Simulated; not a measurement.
Records of electronic-structure calculations.

### Ta2PbN: relaxing a made-up structure

The structure is hexagonal, space group P6_3/mmc (No. 194). The conventional cell has a = 3.382 Å, b = 3.382 Å, c = 13.222 Å, α = 90.00°, β = 90.00°, γ = 120.00°. Nearest to Pb lie 6 Ta at 3.04 Å and 6 Pb at 3.38 Å. Ta has 3 N at 2.19 Å nearest. Nearest to N lie 6 Ta at 2.19 Å. Farther neighbours and most contacts between anions are not listed.

| Item | Value |
| --- | --- |
| method | DFT, r2SCAN, plane-wave PAW, files of the set soft_1, scalar-relativistic, no spin, cell and ions relaxed at zero pressure; PAW set soft_1 (and 1 further level or step) |
| program | unnamed code |
| settings of one run | cutoff 500 eV, 9×9×2 k-mesh, Fermi-Dirac occupations, smearing width 0.05 eV, PAW set soft 1 |
| cost | 2 runs, 65 s in all on 4 threads of Arm Neoverse V1, shared host (the runs of this entry) |
| notes | Bands cross the Fermi level, so it is a metal or semimetal at this level. Spin-orbit coupling is left out, which can matter for elements this heavy. The runs have no spin, and magnetism wasn’t tested. |
| space group, relaxed | P6_3/mmc |
| conventional cell | a = 3.382, b = 3.382, c = 13.222 Å; α = 90.0°, β = 90.0°, γ = 120.0° |
| volume per atom | 16.37 Å³ (guess 17.58) |

Ta2PbN relaxes to P6_3/mmc with a = 3.382, b = 3.382 and c = 13.222 Å. The guessed volume was 7 % too large.

[Hosts, paths, dates, database ids (printed as entryN), source tags and the programs' standing remarks are cut or masked in the printed files.]
